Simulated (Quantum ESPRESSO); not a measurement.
# H-GeGe-H chair, 1 layer, stepped through the field along the normal, part 2 of 4

Wanted: a table for H-GeGe-H chair, 1 layer against the field along the normal, and what can be fitted to it.

Quantum ESPRESSO 7.5; plane-wave DFT, PBE, GBRV ultrasoft pseudopotentials.

So far. Step 2 (Relaxing cell and ions of the reference):  The last row is no step: it is a fresh SCF in the final cell with a new plane-wave basis, -1 meV from the row before.

## (3) Ground state, 0 V/Å

The self-consistent run of this member.

Level of this step: plane-wave DFT, PBE, GBRV ultrasoft pseudopotentials (Quantum ESPRESSO 7.5).

m0.scf.in

```
&control
  prefix = 'm0.scf'
  outdir = './out'
  pseudo_dir = './pseudo'
  calculation = 'scf'
  tprnfor = .true.
  tefield = .true.
  dipfield = .true.
/
&system
  ibrav = 0
  nat = 4
  ntyp = 2
  ecutwfc = 40
  ecutrho = 200
  occupations = 'smearing'
  smearing = 'fd'
  degauss = 0.002
  edir = 3
  emaxpos = 0.97
  eopreg = 0.04
  eamp = 0.0
  nbnd = 21
/
&electrons
  conv_thr = 1e-09
  mixing_beta = 0.4
  electron_maxstep = 120
  mixing_mode = 'plain'
/
ATOMIC_SPECIES
  H   1.0080  h_pbe_v1.4.uspp.F.UPF
  Ge  72.6300  ge_pbe_v1.4.uspp.F.UPF
CELL_PARAMETERS angstrom
  4.03926046100000 0.00000000000000 0.00000000000000
  -2.01963023100000 3.49810217200000 0.00000000000000
  0.00000000000000 0.00000000000000 20.82000000000000
ATOMIC_POSITIONS crystal
  H   0.666666666700 0.333333333300 0.407720857200
  Ge  0.666666666700 0.333333333300 0.482171817500
  Ge  0.333333333300 0.666666666700 0.517828182500
  H   0.333333333300 0.666666666700 0.592279142800
K_POINTS automatic
  6 6 1 0 0 0
```

Command:

```
$ OMP_NUM_THREADS=1 mpirun -n 4 pw.x -nk 2 -in m0.scf.in > m0.scf.out
```

The program printed:

```text
[banner, memory and clock lines left out]
Program PWSCF v.7.5 starts
[citation notice left out]

[...]
bravais-lattice index     =            0
     lattice parameter (alat)  =       7.6331  a.u.
     unit-cell volume          =    1985.2339 (a.u.)^3
     number of atoms/cell      =            4
     number of atomic types    =            2
     number of electrons       =        30.00
     number of Kohn-Sham states=           21
     kinetic-energy cutoff     =      40.0000  Ry
     charge density cutoff     =     200.0000  Ry
     scf convergence threshold =      1.0E-09
     mixing beta               =       0.4000
     number of iterations used =            8  plain     mixing
     Exchange-correlation=  SLA  PW   PBX  PBC
                           (   1   4   3   4   0   0   0)

[...]
PseudoPot. # 1 for H  read from file:
     ./pseudo/h_pbe_v1.4.uspp.F.UPF
     Pseudo is Ultrasoft, Zval =  1.0
     Generated by new atomic code, or converted to UPF format
     Using radial grid of  615 points,  2 beta functions with:
                l(1) =   0
                l(2) =   0
     Q(r) pseudized with  8 coefficients,  rinner =    0.700

     PseudoPot. # 2 for Ge read from file:
     ./pseudo/ge_pbe_v1.4.uspp.F.UPF
     Pseudo is Ultrasoft + core correction, Zval = 14.0
     Generated by new atomic code, or converted to UPF format
     Using radial grid of  873 points,  6 beta functions with:
                l(1) =   0
                l(2) =   0
                l(3) =   1
                l(4) =   1
                l(5) =   2
                l(6) =   2
     Q(r) pseudized with  8 coefficients,  rinner =    1.400   1.400   1.400
                                                       1.400   1.400

     atomic species   valence    mass     pseudopotential
     H                 1.00     1.00800     H ( 1.00)
     Ge               14.00    72.63000     Ge( 1.00)

     No symmetry found

[...]
number of k points=    20  Fermi-Dirac smearing, width (Ry)=  0.0020
[...]
Dense  grid:    94761 G-vectors     FFT dimensions: (  36,  36, 180)

     Smooth grid:    68019 G-vectors     FFT dimensions: (  32,  32, 160)

     Initial potential from superposition of free atoms

     starting charge      29.9982, renormalised to      30.0000

     negative rho (up, down):  3.644E-04 0.000E+00

     Adding external electric field

     Computed dipole along edir(3) :
        Dipole               -0.0000 Ry au,         -0.0000 Debye
        Dipole field         -0.0000 Ry au,

        Potential amp.        0.0000 Ry
        Total length         37.7703 bohr

     Starting wfcs are   20 randomized atomic wfcs +    1 random wfcs

     per-process dynamical memory:    47.4 Mb

     Self-consistent Calculation

     iteration #  1     ecut=    40.00 Ry     beta= 0.40
     Davidson diagonalization with overlap
     ethr =  1.00E-02,  avg # of iterations =  4.7

     Threshold (ethr) on eigenvalues was too large:
     Diagonalizing with lowered threshold

     Davidson diagonalization with overlap
     ethr =  4.41E-04,  avg # of iterations =  1.5

     negative rho (up, down):  2.230E-04 0.000E+00

     Adding external electric field

     Computed dipole along edir(3) :
        Dipole               -0.0000 Ry au,         -0.0000 Debye
        Dipole field         -0.0000 Ry au,

        Potential amp.        0.0000 Ry
        Total length         37.7703 bohr

     total energy              =    -429.60932710 Ry
     estimated scf accuracy    <       0.13413845 Ry

     iteration #  2     ecut=    40.00 Ry     beta= 0.40
[...]
negative rho (up, down):  2.804E-04 0.000E+00

[...]
Dipole                0.0000 Ry au,          0.0000 Debye
[...]
total energy              =    -429.60011899 Ry
     estimated scf accuracy    <       0.03316090 Ry

     iteration #  3     ecut=    40.00 Ry     beta= 0.40
[...]
negative rho (up, down):  2.287E-04 0.000E+00

[...]
Dipole               -0.0000 Ry au,         -0.0000 Debye
[...]
total energy              =    -429.60272740 Ry
     estimated scf accuracy    <       0.00043426 Ry

     iteration #  4     ecut=    40.00 Ry     beta= 0.40
[...]
negative rho (up, down):  2.155E-04 0.000E+00

[...]
Dipole                0.0000 Ry au,          0.0001 Debye
[...]
total energy              =    -429.60277525 Ry
     estimated scf accuracy    <       0.00005791 Ry

     iteration #  5     ecut=    40.00 Ry     beta= 0.40
[...]
negative rho (up, down):  2.023E-04 0.000E+00

[...]
Dipole               -0.0000 Ry au,         -0.0001 Debye
[...]
total energy              =    -429.60278072 Ry
     estimated scf accuracy    <       0.00000378 Ry

     iteration #  6     ecut=    40.00 Ry     beta= 0.40
[...]
negative rho (up, down):  2.014E-04 0.000E+00

[...]
Dipole                0.0001 Ry au,          0.0002 Debye
[...]
total energy              =    -429.60278150 Ry
     estimated scf accuracy    <       0.00000064 Ry

     iteration #  7     ecut=    40.00 Ry     beta= 0.40
[...]
negative rho (up, down):  2.029E-04 0.000E+00

[...]
Dipole               -0.0001 Ry au,         -0.0002 Debye
[...]
total energy              =    -429.60278170 Ry
     estimated scf accuracy    <       0.00000009 Ry

     iteration #  8     ecut=    40.00 Ry     beta= 0.40
[...]
negative rho (up, down):  2.047E-04 0.000E+00

[...]
Dipole                0.0000 Ry au,          0.0000 Debye
[...]
total energy              =    -429.60278172 Ry
     estimated scf accuracy    <       0.00000002 Ry

     iteration #  9     ecut=    40.00 Ry     beta= 0.40
[...]
negative rho (up, down):  2.061E-04 0.000E+00

[...]
Dipole                0.0000 Ry au,          0.0000 Debye
[...]
total energy              =    -429.60278173 Ry
     estimated scf accuracy    <          5.3E-09 Ry

     iteration # 10     ecut=    40.00 Ry     beta= 0.40
[...]
negative rho (up, down):  2.087E-04 0.000E+00

[...]
Dipole               -0.0000 Ry au,         -0.0000 Debye
[...]
End of self-consistent calculation

          k = 0.0000 0.0000 0.0000 (  8545 PWs)   bands (ev):

   -26.8203 -26.8203 -26.7524 -26.7524 -26.7320 -26.6861 -26.5795 -26.5795
   -26.5601 -26.5601 -13.9731  -9.0571  -5.3197  -2.8093  -2.8093  -1.6876
     0.9502   1.3452   1.3452   1.4946   2.1112

          k = 0.0000 0.1925 0.0000 (  8491 PWs)   bands (ev):

   -26.8315 -26.8276 -26.7504 -26.7343 -26.7295 -26.6767 -26.5967 -26.5946
   -26.5517 -26.5466 -13.6879  -9.1010  -5.3492  -4.8252  -3.3306  -0.3554
     1.1928   1.3369   2.0480   2.2883   2.5057

[...]
the Fermi energy is    -2.2439 ev

!    total energy              =    -429.60278173 Ry
     estimated scf accuracy    <          6.8E-10 Ry
     smearing contrib. (-TS)   =      -0.00000000 Ry
     internal energy E=F+TS    =    -429.60278173 Ry

     The total energy is F=E-TS. E is the sum of the following terms:
     one-electron contribution =   -1408.24791666 Ry
     hartree contribution      =     719.61601458 Ry
     xc contribution           =    -117.96358028 Ry
     ewald contribution        =     376.99270064 Ry
     electric field correction =       0.00000000 Ry

     convergence has been achieved in  10 iterations

     negative rho (up, down):  2.087E-04 0.000E+00

     Forces acting on atoms (cartesian axes, Ry/au):

     atom    1 type  1   force =    -0.00000000   -0.00000001   -0.00037611
     atom    2 type  2   force =    -0.00000004   -0.00000003   -0.00056354
     atom    3 type  2   force =     0.00000004    0.00000005    0.00055968
     atom    4 type  1   force =    -0.00000000   -0.00000001    0.00037998

     Total force =     0.000957     Total SCF correction =     0.000096
     SCF correction compared to forces is large: reduce conv_thr to get better values

[...]
```

Wall time 12 s (4 MPI ranks of AMD EPYC 9R14 (Zen 4), shared host); peak memory 0.62 GiB; 45 s of CPU time.

Numbers from this step:

| Item | Value |
| --- | --- |
| free energy | -5845.0436 eV |
| Fermi energy | -2.244 eV |
| dipole along the normal | 0 e·Å |
| valence top, on the run's zero | -2.809 eV |
| conduction bottom, on the run's zero | -1.688 eV |
| gap by band count | 1.122 eV |

## (4) Potential by pp.x, 0 V/Å

plot_num = 11 writes the bare and Hartree potential, from which vacuum levels or, in a crystal, the mean potential are read.

m0.pot.in

```
&inputpp
  prefix = 'm0.scf'
  outdir = './out'
  filplot = 'm0.pot.dat'
  plot_num = 11
/
```

Command:

```
$ OMP_NUM_THREADS=1 mpirun -n 4 pp.x -in m0.pot.in > m0.pot.out
```

The program printed:

```text
[banner, memory and clock lines left out]
Program POST-PROC v.7.5 starts

          URL

     ./out/m0.scf.save/

     IMPORTANT: XC functional enforced from input :
     Exchange-correlation= PBE
                           (   1   4   3   4   0   0   0)
     Any further DFT definition will be discarded
     Please, verify this is what you really want

     negative rho (up, down):  2.087E-04 0.000E+00

     Adding external electric field

     Computed dipole along edir(3) :
        Dipole               -0.0000 Ry au,         -0.0000 Debye
        Dipole field         -0.0000 Ry au,

        Potential amp.        0.0000 Ry
        Total length         37.7703 bohr

     Calling punch_plot, plot_num =  11

     Adding external electric field

     Computed dipole along edir(3) :
        Dipole               -0.0000 Ry au,         -0.0000 Debye
        Dipole field         -0.0000 Ry au,

        Potential amp.        0.0000 Ry
        Total length         37.7703 bohr

     Writing data to file  m0.pot.dat
     Message from routine chdens:
     namelist plot not found or invalid, exiting
```

The job ended after 1.4 s (4 MPI ranks; peak memory 0.11 GiB).

Numbers from this step:

- slope of the potential above: 2.80e-6 eV/Å
- upper vacuum line continued to the top atoms, over the valence top: 4.883 eV
- slope of the potential below: -2.16e-6 eV/Å
- lower vacuum line continued to the bottom atoms, over the valence top: 4.883 eV
- vacuum level at the upper face over the valence top of the mesh: 4.883 eV
- vacuum level at the lower face over the valence top of the mesh: 4.883 eV

Electrostatic potential energy of an electron, with the sawtooth; zero at the highest filled level of the SCF mesh. The potential energy, planar mean by z:

```csv
z (Å),"potential energy, planar mean (eV)"
0.0,4.88
0.5,4.88
1.0,4.88
1.5,4.88
2.0,4.88
2.5,4.88
3.0,4.88
3.5,4.88
4.0,4.88
4.5,4.88
5.0,4.88
5.5,4.88
6.0,4.88
6.5,4.88
7.0,4.85
7.5,4.75
8.0,4.24
8.5,2.98
9.0,2.51
9.5,-2.41
10.0,-7.34
10.5,-9.84
11.0,-5.76
11.5,-0.151
12.0,2.93
12.5,3.32
13.0,4.51
13.5,4.80
14.0,4.87
14.5,4.88
15.0,4.88
15.5,4.88
16.0,4.88
16.5,4.88
17.0,4.88
17.5,4.88
18.0,4.88
18.5,4.88
19.0,4.88
19.5,4.88
20.0,4.88
20.5,4.88
```

[end of part 2 of 4]

[Logs are printed without paths, hosts, clocks, repeated set-up lines and the standing remarks that a program may print on its own settings, such as how far it seeks lower states.]

[Hosts, paths, dates, database ids (printed as entryN), source tags and the programs' standing remarks are cut or masked in the printed files.]

[Maps of the electrostatic potential energy from the unnamed code leave out the sawtooth potential of an applied field or a dipole correction, so their vacuum need not be flat; planar profiles and work functions include it.]
